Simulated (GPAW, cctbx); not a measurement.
# HfCo: what bonding does to one electron reflection, worked out

HfCo, Pm-3m (no. 221), a = 3.1507 Å, b = 3.1507 Å, c = 3.1507 Å, α = 90.00°, β = 90.00°, γ = 90.00°.

```
atom  mult.    x    y    z
 Hf1      1    0    0    0
 Co1      1  1/2  1/2  1/2
```

The structure was built from the caesium chloride structure type, with a starting volume within about 10 % of a database entry's, and then relaxed; it need not be the stable form.

A DFT run (GPAW, PBE, 450 eV, 7×7×7 k-points, Fermi–Dirac width 0.1 eV, spin-polarised) gives the static X-ray structure factor of 010 as 40.857 e for the conventional cell; superposed free atoms give 41.121 e. **Problem.** Find the Fourier component V of the crystal potential and the two-beam extinction distance at 200 kV in both cases, then the holographic phase shift per nanometre.

**1. Geometry**

The cell volume is Ω = 31.28 Å³ and d(010) = 3.1507 Å, so g = 1/d = 0.3174 Å⁻¹.

**2. The nuclei**

Electrons feel nuclei as well as electrons, so the nuclear charges are summed with the same phases.

Phase sums Σ exp(2πi h·x), turned so that the total is real and positive: Hf +1.000, Co -1.000. Then F_Z = 72 × (+1.000) + 27 × (-1.000) = 45.00 e. The electron term has the same sign for this reflection.

**3. Mott–Bethe**

Poisson's equation, term by term, gives V = (e/4πε₀)(F_Z − F)/(πΩg²), with e/4πε₀ = 14.3996 V Å.

The prefactor is 14.3996 × 3.1507²/(π × 31.28) = 1.45474 V per electron. Free atoms: (45.00 − 41.121) × 1.45474 = 5.643 V. Crystal: (45.00 − 40.857) × 1.45474 = 6.027 V. F changes by -0.64 % and V by +6.8 %: the same 0.26 e is measured against F_Z − F = 3.9 e in place of F = 41.1 e.

**4. Extinction distance**

In the two-beam case ξ = 1/(λU) with U = 2γm₀eV/h², that is ξ = 150.41 V Å²/(γλV).

At 200 kV, λ = 0.02508 Å and γ = 1.3914. Free atoms: ξ = 764 Å. Crystal: ξ = 715 Å. The thickness fringes go as sin²(πt/ξ), so the two patterns slip by a quarter of a period when t|1/ξ₁ − 1/ξ₀| = 1/4, at t ≈ 281 nm. Thermal motion, absorption and many-beam coupling, left out here, change a real pattern.

**5. Phase shift**

A slab run (normal [001], unrelaxed) gives a mean inner potential of 25.68 V; free atoms give 29.75 V. The phase shift is φ = C_E V₀ t, with C_E = (2π/λE)(E + m₀c²)/(E + 2m₀c²).

C_E = 7.288 × 10⁻³ rad/(V nm). The shift is 0.1872 rad/nm in the crystal and 0.2168 rad/nm for free atoms. A sample 50 nm thick gives φ = 9.36 rad; read with the free-atom value it would seem 43.2 nm thick.

**6. Answer**

V(010) is 6.03 V against 5.64 V, and ξ is 715 against 764 Å. The phase shift is 0.187 rad/nm, and free atoms would misjudge a thickness by -14 %. Limits: static atoms, two beams; a ferromagnetic start is the only order tried, and the real ground state may be antiferromagnetic or insulating.

Wall times in the study that this comes from, which may hold more runs than are used here (HfCo), on shared hosts:

| program | run | level | atoms | k-mesh | cutoff | hardware | wall time |
| --- | --- | --- | --- | --- | --- | --- | --- |
| GPAW | relaxation | PBE, spin-polarised | 2 | 6×6×6 | 570 eV | 4 MPI ranks of Arm Neoverse V1 | 26 s |
| GPAW | SCF and density | PBE, spin-polarised | 2 | 7×7×7 | 450 eV | 4 MPI ranks of Arm Neoverse V1 | 8.4 s |
| cctbx | structure factors | – | – | – | – | 1 thread of Arm Neoverse V1 | 0.28 s |
| GPAW | slab of the crystal | PBE, spin-polarised | – | 5×5×1 | 450 eV | 4 MPI ranks of Arm Neoverse V1 | 47 s |

Each time is that of one step. Some steps read the files of earlier runs, which need not all be listed here.

[Outputs are excerpts: Python notices, other lines and further rows are left out; steps that failed or that the build refused (PBEsol, TPSS) are not shown.]

[Logs are printed without paths, hosts, clocks, repeated set-up lines and the standing remarks that a program may print on its own settings, such as how far it seeks lower states.]
